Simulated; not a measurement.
**linear La chain: period, moment and channels by functional**

How many channels does the linear La chain carry, and how sure is the answer?

Calculated with an electronic-structure code; DFT PBE, plane waves, PAW; relaxation of a chain's period, in the first sound run; inputs show where later runs differ.

**1. Set-up**

The cell holds 1 atom: 1 La. Cell: a = 7.500 Å, b = 7.500 Å, c = 3.850 Å, α = 90.0°, β = 90.0°, γ = 90.0°. Vacuum lies along a and b. The structure's axis is c.

Coordinates:

```cif
data_structure
_symmetry_space_group_name_H-M 'P 1'
_symmetry_Int_Tables_number 1
_cell_length_a 7.5000
_cell_length_b 7.5000
_cell_length_c 3.8502
_cell_angle_alpha 90.000
_cell_angle_beta 90.000
_cell_angle_gamma 90.000
_cell_volume 216.57
loop_
_atom_site_label
_atom_site_type_symbol
_atom_site_fract_x
_atom_site_fract_y
_atom_site_fract_z
_atom_site_occupancy
La1 La 0.50000 0.50000 0.00000 1
```

**2. Relaxation of atoms and period, level PBE, cutoff 420 eV**

Band widths follow the bond lengths, so the chain is relaxed first. The atoms and the third cell vector are free; the box across stays fixed as vacuum. Moments are seeded so that a magnetic state can form if it lies lower. A Fermi-Dirac smearing is set since the result may be a metal. The pressure printed is a third of the stress's trace over the whole box, vacuum included; only the stress along the axis is relaxed.

Input file input.yaml:

```yaml
crystal:
  lattice:
    - [7.5, 0.0, 0.0]
    - [0.0, 7.5, 0.0]
    - [0.0, 0.0, 3.8502]
  atoms:
    - { symbol: La, position: [0.5, 0.5, 0.0], spin: 1.0 }
magnetization:
  spin_polarized: true
kpoints:
  mp_grid: { grid: [1, 1, 21] }
scf:
  occupations: { method: fermi_dirac, width: 0.05 }
hamiltonian:
  xc: pbe
relax:
  cell: { fix: [a, b, alpha, beta, gamma] }
  max_steps: 60
```

Command:

```sh
$ dft run input.yaml --threads 4 --pin off --max-ram 8192MiB --backend cpu --events-out ev --progress --plain --runs-dir out
```

Numbers of over 12 decimals in the logs are rounded to 6 here.

What it wrote:

```text
Engine: dft, aarch64-unknown-linux-gnu
Pseudopotentials: kind: paw
Pseudopotential: La, paw, valence charge 11, recommended cutoff 420 eV (normal), La.paw
Functional definition: PBE
  parameter kappa = 0.804
  parameter beta = 0.066725
  exchange = pbe_x(kappa = kappa, mu = beta*pi^2/3)
  correlation = pbe_c(beta = beta)
Crystal: 1 atoms, lattice volume = 216.574 Å³
Basis set: ecut = 420 eV, 4229 PW (Γ), exchange–correlation on 108×108×54 points (8 copies of the dense FFT grid, shifted against one another)
Bands: 10, of which v1, the nominal top of the filled ones, is band 6 counted from 1 (5 counted from 0)
Symmetry: 16 space group operations
Space group: P4/mmm (ITA 123), of the structure as read, at distance tolerance 6.0e-5 Å
Magnetic group: BNS 123.339 (UNI 999), of the structure as read, at distance tolerance 6.0e-5 Å
k-points: 11 of 21
Non-local potential: La, projectors of the file, l = 0: 3, l = 1: 2, l = 2: 2, l = 3: 3
PAW form: soft (Blöchl's): semilocal exchange-correlation on the pseudo side does not see the compensation charge
PAW one-centre angular grid: La, 590 points (default); XC on 64 Gauss nodes
Initial density: superposition of atomic densities (neutral atoms: chi_scale 0, normalization atom)
Starting moments: Σ|m| = 1 μB on 1 of 1 site
Initial wavefunctions: pseudopotential atomic-orbital guess
Functional: x = pbe(κ = 0.804, μ = 0.219515), c = pbe(β = 0.066725)
SCF iter   1: F=—  HF=-6247.667289 eV  |F-HF|=—  |Δ(HF+E_count)|=         —  Δρ=2.03e-2 (↑2.03e-2 ↓5.27e-3)  dr2=2.91e0  dr2_m=1.69e-1  M=1.649 μB ∫|m|=1.649 μB  β_m=0.30  ethr=3.10e-3  ⟨swp⟩=4.4  Hψ=2580  notcnv=0
Mixer restart at iter 1: flushing history
automatic band count: the SCF goes on with 14 bands, as 10 were too few: the levels above may hold too much charge
preconditioner: auto → LDOS  [metal: Δε(μ)=0.002 eV  Ē_g=1.012 eV  σ=0.050 eV  W_gap=0.01  n_scr=10 (ndim 8)  ℏωp=4.4 eV  f_vac=0.356  D(μ)=10.18/eV (n_scr^D=86)]
spin=Collinear: LDOS preconditioning applied to the charge; magnetization (m = ρ↑ − ρ↓) channel mixes plain (no charge-response kernel on spin).
SCF iter   2: F=—  HF=-6247.507488 eV  |F-HF|=—  |Δ(HF+E_count)|=   1.60e-1  Δρ=1.08e-2 (↑1.08e-2 ↓4.30e-3)  dr2=1.39e0  dr2_m=3.14e-2  M=1.644 μB ∫|m|=1.644 μB  β_m=0.52  ethr=3.10e-3  ⟨swp⟩=1.8  Hψ=549  notcnv=0  defer=2
SCF iter   3: F=—  HF=-6247.407934 eV  |F-HF|=—  |Δ(HF+E_count)|=   9.96e-2  Δρ=3.41e-3 (↑3.27e-3 ↓3.41e-3)  dr2=1.79e-1  dr2_m=4.16e-3  M=1.783 μB ∫|m|=1.783 μB  β_m=0.59  ethr=3.10e-3  ⟨swp⟩=2.8  Hψ=697  notcnv=0  defer=3
SCF iter   4: F=—  HF=-6247.420992 eV  |F-HF|=—  |Δ(HF+E_count)|=         —  Δρ=2.77e-3 (↑2.77e-3 ↓2.31e-3)  dr2=8.77e-3  dr2_m=1.16e-2  M=1.831 μB ∫|m|=1.831 μB  β_m=0.59  ethr=1.63e-3  ⟨swp⟩=2.1  Hψ=523  notcnv=0  defer=1
Mixer restart at iter 4: flushing history
SCF iter   5: F=—  HF=-6247.428041 eV  |F-HF|=—  |Δ(HF+E_count)|=   7.05e-3  Δρ=1.51e-3 (↑1.51e-3 ↓1.13e-3)  dr2=3.18e-3  dr2_m=3.10e-3  M=1.853 μB ∫|m|=1.853 μB  β_m=0.79  ethr=7.98e-5  ⟨swp⟩=2.1  Hψ=500  notcnv=0
SCF iter   6: F=—  HF=-6247.432432 eV  |F-HF|=—  |Δ(HF+E_count)|=   4.39e-3  Δρ=5.05e-4 (↑5.05e-4 ↓1.39e-4)  dr2=1.00e-3  dr2_m=1.56e-4  M=1.896 μB ∫|m|=1.896 μB  β_m=0.81  ethr=2.89e-5  ⟨swp⟩=2.4  Hψ=625  notcnv=0
SCF iter   7: F=—  HF=-6247.432532 eV  |F-HF|=—  |Δ(HF+E_count)|=   1.00e-4  Δρ=1.76e-4 (↑1.76e-4 ↓9.20e-5)  dr2=2.44e-4  dr2_m=1.80e-5  M=1.896 μB ∫|m|=1.896 μB  β_m=0.90  ethr=9.11e-6  ⟨swp⟩=1.5  Hψ=333  notcnv=0
SCF iter   8: F=—  HF=-6247.432804 eV  |F-HF|=—  |Δ(HF+E_count)|=   2.72e-4  Δρ=7.53e-5 (↑7.53e-5 ↓2.57e-5)  dr2=2.36e-5  dr2_m=2.59e-6  M=1.907 μB ∫|m|=1.907 μB  β_m=0.93  ethr=2.21e-6  ⟨swp⟩=2.2  Hψ=548  notcnv=0
SCF iter   9: F=—  HF=-6247.432827 eV  |F-HF|=—  |Δ(HF+E_count)|=   2.34e-5  Δρ=4.03e-5 (↑4.03e-5 ↓2.14e-5)  dr2=3.11e-6  dr2_m=1.41e-6  M=1.909 μB ∫|m|=1.909 μB  β_m=0.96  ethr=2.14e-7  ⟨swp⟩=2.7  Hψ=472  notcnv=0
SCF iter  10: F=—  HF=-6247.432837 eV  |F-HF|=—  |Δ(HF+E_count)|=   9.85e-6  Δρ=1.97e-5 (↑1.97e-5 ↓9.38e-6)  dr2=8.48e-7  dr2_m=2.87e-7  M=1.909 μB ∫|m|=1.909 μB  β_m=0.98  ethr=2.83e-8  ⟨swp⟩=2.6  Hψ=514  notcnv=0
SCF iter  11: F=—  HF=-6247.432840 eV  |F-HF|=—  |Δ(HF+E_count)|=   2.93e-6  Δρ=7.06e-6 (↑7.06e-6 ↓4.67e-6)  dr2=9.98e-8  dr2_m=5.08e-8  M=1.910 μB ∫|m|=1.910 μB  β_m=0.99  ethr=7.71e-9  ⟨swp⟩=2.0  Hψ=478  notcnv=0
SCF iter  12: F=—  HF=-6247.432841 eV  |F-HF|=—  |Δ(HF+E_count)|=   6.89e-7  Δρ=1.94e-6 (↑1.94e-6 ↓9.38e-7)  dr2=9.89e-9  dr2_m=3.02e-9  M=1.911 μB ∫|m|=1.911 μB  β_m=1.00  ethr=9.07e-10  ⟨swp⟩=2.7  Hψ=547  notcnv=0
SCF iter  13: F=-6247.432841 eV  HF=-6247.432841 eV  |F-HF|=8.84e-10  |Δ(HF+E_count)|=   2.78e-8  Δρ=3.35e-7 (↑3.35e-7 ↓2.13e-7)  dr2=4.03e-10  dr2_m=8.58e-11  M=1.911 μB ∫|m|=1.911 μB  ethr=8.99e-11  ⟨swp⟩=2.1  Hψ=986  notcnv=0
SCF 1 converged in 13 iterations: F = -6247.432841 eV  dr2 = 4.03e-10
  greatest PAW one-centre occupation: 0.973 electrons in one spin orbital (limit 2), on the La atom at site 0 (counted from 0), in its partial waves of l = 0
relax step   1: F+E_penalty+E_count = -6247.43284071 eV  Δ(F+E_penalty+E_count) = +0.000e0 eV  max|allowed force component| = 0.000e0 eV/Å  Δτ_max = 0.0000 Å  P = -1.136 GPa  Ω = 216.574 Å³  fix = [a, b, alpha, beta, gamma]  reactions: a -0.608, b -0.608 GPa  (13 SCF iters, dr2 threshold 1.00e-7 eV, accepted)
Crystal: 1 atoms, lattice volume = 209.365 Å³
Basis set: ecut = 420 eV, 4109 PW (Γ), exchange–correlation on 108×108×54 points (8 copies of the dense FFT grid, shifted against one another)
Bands: 14, of which v1, the nominal top of the filled ones, is band 6 counted from 1 (5 counted from 0)
Initial density: handed on by an earlier stage of this run
Starting moments: Σ|m| = 1 μB on 1 of 1 site; this step starts from the density that it was given
Initial wavefunctions: those handed on with the density
iter 1 solved again at ethr=7.83e-5 eV; its pass at ethr=3.10e-3 eV (dr2=8.62e-3 eV) is discarded
SCF iter   1: F=—  HF=-6247.525580 eV  |F-HF|=—  |Δ(HF+E_count)|=         —  Δρ=9.39e-4 (↑9.39e-4 ↓4.09e-4)  dr2=9.05e-3  dr2_m=3.16e-4  M=1.923 μB ∫|m|=1.923 μB  β_m=0.30  ethr=7.83e-5  ⟨swp⟩=1.6  Hψ=2437  notcnv=0
preconditioner: auto → LDOS  [metal: Δε(μ)=0.037 eV  Ē_g=1.270 eV  σ=0.050 eV  W_gap=0.18  n_scr=8 (ndim 8)  ℏωp=4.4 eV  f_vac=0.292  D(μ)=3.63/eV (n_scr^D=14)]
spin=Collinear: LDOS preconditioning applied to the charge; magnetization (m = ρ↑ − ρ↓) channel mixes plain (no charge-response kernel on spin).
[...]
SCF iter   9: F=-6247.641733 eV  HF=-6247.641733 eV  |F-HF|=1.29e-8  |Δ(HF+E_count)|=   7.24e-7  Δρ=1.24e-6 (↑1.24e-6 ↓9.51e-7)  dr2=5.43e-9  dr2_m=1.23e-9  M=1.923 μB ∫|m|=1.923 μB  β_m=0.99  ethr=8.58e-10  ⟨swp⟩=3.0  Hψ=1161  notcnv=0
SCF iter  10: F=-6247.641733 eV  HF=-6247.641733 eV  |F-HF|=8.66e-10  |Δ(HF+E_count)|=   2.20e-8  Δρ=3.58e-7 (↑3.58e-7 ↓2.47e-7)  dr2=2.99e-10  dr2_m=1.03e-10  M=1.923 μB ∫|m|=1.923 μB  ethr=4.93e-11  ⟨swp⟩=2.0  Hψ=971  notcnv=0
SCF 3 converged in 10 iterations: F = -6247.641733 eV  dr2 = 2.99e-10
relax step   3: F+E_penalty+E_count = -6247.64173347 eV  Δ(F+E_penalty+E_count) = -1.149e-1 eV  max|allowed force component| = 0.000e0 eV/Å  Δτ_max = 0.0000 Å  P = -0.952 GPa  Ω = 198.807 Å³  energy of the carried Pulay correction = +5.995e-5 eV  fix = [a, b, alpha, beta, gamma]  reactions: a -0.660, b -0.660 GPa  (10 SCF iters, dr2 threshold 1.00e-7 eV, accepted)
[...]
relax step   4: F+E_penalty+E_count = -6247.81153494 eV  Δ(F+E_penalty+E_count) = -1.698e-1 eV  max|allowed force component| = 0.000e0 eV/Å  Δτ_max = 0.0000 Å  P = -1.173 GPa  Ω = 187.979 Å³  energy of the carried Pulay correction = +9.961e-5 eV  fix = [a, b, alpha, beta, gamma]  reactions: a -0.591, b -0.591 GPa  (14 SCF iters, dr2 threshold 1.00e-7 eV, accepted)
[...]
relax step   5: F+E_penalty+E_count = -6247.94391705 eV  Δ(F+E_penalty+E_count) = -1.324e-1 eV  max|allowed force component| = 0.000e0 eV/Å  Δτ_max = 0.0000 Å  P = -0.962 GPa  Ω = 177.421 Å³  energy of the carried Pulay correction = +1.408e-4 eV  fix = [a, b, alpha, beta, gamma]  reactions: a -0.636, b -0.636 GPa  (9 SCF iters, dr2 threshold 1.00e-7 eV, accepted)
[...]
relax step   6: F+E_penalty+E_count = -6248.00214378 eV  Δ(F+E_penalty+E_count) = -5.823e-2 eV  max|allowed force component| = 0.000e0 eV/Å  Δτ_max = 0.0000 Å  P = -0.422 GPa  Ω = 166.863 Å³  energy of the carried Pulay correction = +1.845e-4 eV  fix = [a, b, alpha, beta, gamma]  reactions: a -0.688, b -0.688 GPa  (10 SCF iters, dr2 threshold 1.00e-7 eV, accepted)
[...]
relax step   7: F+E_penalty+E_count = -6248.00227768 eV  Δ(F+E_penalty+E_count) = -1.339e-4 eV  max|allowed force component| = 0.000e0 eV/Å  Δτ_max = 0.0000 Å  P = -0.470 GPa  Ω = 167.529 Å³  energy of the carried Pulay correction = +1.817e-4 eV  fix = [a, b, alpha, beta, gamma]  reactions: a -0.684, b -0.684 GPa  (9 SCF iters, dr2 threshold 2.95e-8 eV, accepted)
Basis set: ecut = 420 eV, 3265 PW (Γ), exchange–correlation on 108×108×40 points (8 copies of the dense FFT grid, shifted against one another)
Initial wavefunctions: pseudopotential atomic-orbital guess (no wavefunctions were taken with the density)
iter 1 solved again at ethr=3.77e-7 eV; its pass at ethr=3.10e-3 eV (dr2=4.15e-5 eV) is discarded
SCF iter   1: F=—  HF=-6248.001943 eV  |F-HF|=—  |Δ(HF+E_count)|=         —  Δρ=2.54e-5 (↑2.54e-5 ↓2.54e-5)  dr2=5.67e-7  dr2_m=1.22e-12  M=-0.000 μB ∫|m|=0.000 μB  β_m=0.65  ethr=3.77e-7  ⟨swp⟩=3.5  Hψ=2432  notcnv=0
preconditioner: auto → LDOS  [metal: Δε(μ)=0.078 eV  Ē_g=1.773 eV  σ=0.050 eV  W_gap=0.33  n_scr=8 (ndim 8)  ℏωp=5.0 eV  f_vac=0.350  D(μ)=2.47/eV (n_scr^D=8)]
spin=Collinear: LDOS preconditioning applied to the charge; magnetization (m = ρ↑ − ρ↓) channel mixes plain (no charge-response kernel on spin).
SCF iter   2: F=—  HF=-6248.001945 eV  |F-HF|=—  |Δ(HF+E_count)|=   2.25e-6  Δρ=9.17e-6 (↑9.16e-6 ↓9.17e-6)  dr2=1.14e-7  dr2_m=6.39e-13  M=-0.000 μB ∫|m|=0.000 μB  β_m=0.59  ethr=5.16e-9  ⟨swp⟩=2.7  Hψ=450  notcnv=0
SCF iter   3: F=—  HF=-6248.001945 eV  |F-HF|=—  |Δ(HF+E_count)|=   4.41e-7  Δρ=1.79e-6 (↑1.79e-6 ↓1.79e-6)  dr2=1.13e-8  dr2_m=2.53e-13  M=-0.000 μB ∫|m|=0.000 μB  β_m=0.73  ethr=1.04e-9  ⟨swp⟩=2.6  Hψ=434  notcnv=0
SCF iter   4: F=—  HF=-6248.001945 eV  |F-HF|=—  |Δ(HF+E_count)|=   1.86e-8  Δρ=3.25e-7 (↑3.25e-7 ↓3.22e-7)  dr2=3.90e-10  dr2_m=8.01e-14  M=-0.000 μB ∫|m|=0.000 μB  β_m=0.87  ethr=1.03e-10  ⟨swp⟩=2.6  Hψ=450  notcnv=0
SCF iter   5: F=—  HF=-6248.001945 eV  |F-HF|=—  |Δ(HF+E_count)|=   9.72e-9  Δρ=5.15e-8 (↑5.14e-8 ↓5.15e-8)  dr2=1.12e-11  dr2_m=2.25e-14  M=-0.000 μB ∫|m|=0.000 μB  β_m=0.93  ethr=3.55e-12  ⟨swp⟩=2.5  Hψ=440  notcnv=0
SCF iter   6: F=-6248.001945 eV  HF=-6248.001945 eV  |F-HF|=0.00e0  |Δ(HF+E_count)|=  3.09e-11  Δρ=9.53e-9 (↑9.42e-9 ↓9.53e-9)  dr2=8.90e-13  dr2_m=4.17e-15  M=-0.000 μB ∫|m|=0.000 μB  ethr=1.00e-12  ⟨swp⟩=4.0  Hψ=1036  notcnv=0
the starting moments were not kept: the SCF closed with an absolute magnetisation of 3.4e-7 μB, where they sum to 1 μB in size (1 site). That is at most 0.1 of that sum. Measured as dr2_m measures the in/out step, that magnetisation stands 9.8e-15 eV from none, at or under the dr2_threshold of 1.0e-11 eV: it is no larger than a step whose dr2_m would equal this threshold.
SCF 8 converged in 6 iterations: F = -6248.001945 eV  dr2 = 8.90e-13
relax step   8: F+E_penalty+E_count = -6248.00194528 eV  Δ(F+E_penalty+E_count) = +3.324e-4 eV  max|allowed force component| = 0.000e0 eV/Å  Δτ_max = 0.0000 Å  P = -0.469 GPa  Ω = 167.529 Å³  fix = [a, b, alpha, beta, gamma]  reactions: a -0.683, b -0.683 GPa  stress off target by 4.15e-2 GPa on what of the cell is left free  SCF on the basis re-selected at this cell (its energy is not comparable with the rows above)  (6 SCF iters)
basis re-selected at this cell: Δ(F+E_penalty+E_count) = +3.324e-4 eV, ΔP = +0.001 GPa vs the last step (what re-selecting the basis moved, of the pressure what is left beyond the Pulay correction that the steps carried, after the strain that the cell walked since its last selection, with what the two solves' SCF thresholds leave and, on support functions, any second-order correction that the steps lacked; it is no measure of the basis error at this ecutwfc). The dense FFT grid was sized anew with the basis: this SCF ran on 54×54×20 points, the steps before it on 54×54×27, so part of this shift can come from that change (see relax.cell in the input reference). [rest of the remark cut]
SCF converged after 6 iterations
Magnetization: -0.0000 μB (5.5000 up, 5.5000 down)
Absolute magnetization: 0.0000 μB (∫|ρ↑−ρ↓|, with the PAW one-centre terms)
Spin contamination: 0.0000 ħ² per cell (⟨S²⟩ above its minimum at these occupations)
Per-site moments (μB) at R_I (Å): [(-1.4097405058482254e-7, 1.228546)]
Free energy (F): -6248.001945 eV
Harris-Foulkes:  -6248.001945 eV  (|F-HF|=0.00e0)
Internal energy: -6247.982123 eV  (E = F + TS)
E sigma→0 (E₀):  -6247.992034 eV
Entropy (-TS):   -0.019822 eV (-19.822 meV/atom)
Fermi energy:    0.129044 eV
--- Per-component energies (eV) ---
  E_band       = -169.093451
  E_kinetic    = 193.450269
  E_local      = -1127.648378  (includes V_loc(G=0)·N_el)
  E_nonlocal   = 95.130059
  E_hartree    = 439.015045
  E_xc         = -137.584977
  E_vxc        = -145.227010  (∫ρ·V_xc dr)
  E_paw        = -5416.131509  (= ΣΔE_a)
  E_vpaw       = -62.828504  (= ΣTr[D̂ρ^β])
  E_aug_tail   = -0.000000  (compensation charges beyond the density's cutoff)
  E_ewald      = -294.212631
  E_smearing   = -0.019822  (= −TS)
  E_closure    = -0.000000  (closes the sum)
  Σ components = -6248.001945   (vs F -6248.001945, Δ=0.00e0)
--- Forces (eV/Å), atoms counted from 1 ---
  atom   1  La     0.00000000     0.00000000     0.00000000
  max |Σ_I F_I| component: 9.47e-30 eV/Å
--- Stress (GPa, compression-positive) ---
       -0.683331       0.000000       0.000000
        0.000000      -0.683331       0.000000
        0.000000       0.000000      -0.041510
  P = ⅓ Tr σ = -0.4694 GPa (-4.694 kbar)
--- Relaxed structure (7 steps of the walk, 7 accepted, 1 SCFs on fresh bases) ---
  F+E_penalty+E_count = -6248.00194528 eV   max|allowed force component| = 0.000e0 eV/Å   (the final SCF, on the basis selected at the relaxed cell)
  cell:  # Å, volume = 167.5290 Å³
    - [7.5, 0.0, 0.0]
    - [0.0, 7.5, 0.0]
    - [0.0, 0.0, 2.978294]
  atoms:
    - { symbol: La, position: [0.5, 0.5, 0.0] }
```

The job ended after 13 s (4 threads of Arm Neoverse V2, shared host; peak memory 0.48 GiB; 49 s of CPU time).

Step by step:

```tsv
step	energy less that of the first step (eV)	largest force component (eV/Å)	pressure (GPa)	volume (Å³)
1	0.0000	0.0000	-1.14	216.57
2	-0.0940	0.0000	-1.07	209.37
3	-0.2089	0.0000	-0.95	198.81
4	-0.3787	0.0000	-1.17	187.98
5	-0.5111	0.0000	-0.96	177.42
6	-0.5693	0.0000	-0.42	166.86
7	-0.5694	0.0000	-0.47	167.53
8*	-0.5691	0.0000	-0.47	167.53
```

Relaxation steps marked * repeat the geometry before them on a plane-wave basis chosen anew for their cell, so energy and pressure can jump there.

```tsv
cell as run	before	after	change
c (Å)	3.850	2.978	-22.6 %
```

Final coordinates:

```cif
data_structure
_symmetry_space_group_name_H-M 'P 1'
_symmetry_Int_Tables_number 1
_cell_length_a 7.5000
_cell_length_b 7.5000
_cell_length_c 2.9783
_cell_angle_alpha 90.000
_cell_angle_beta 90.000
_cell_angle_gamma 90.000
_cell_volume 167.53
loop_
_atom_site_label
_atom_site_type_symbol
_atom_site_fract_x
_atom_site_fract_y
_atom_site_fract_z
_atom_site_occupancy
La1 La 0.50000 0.50000 0.00000 1
```

Numbers from this step:

```
energy at zero smearing    : -6247.9920 eV
cell length along the wire : 2.978 Å
```

The cell's length comes to 2.978 Å with no moment. That is -23 % against the start, more than a small adjustment.

The cell shrank by 22.6 % in its periodic edges.

(Part 1 of 4 ends here.)

[Logs are printed without paths, hosts, clocks, repeated set-up lines and the standing remarks that a program may print on its own settings, such as how far it seeks lower states.]

[Hosts, paths, dates, database ids (printed as entryN), source tags and the programs' standing remarks are cut or masked in the printed files.]
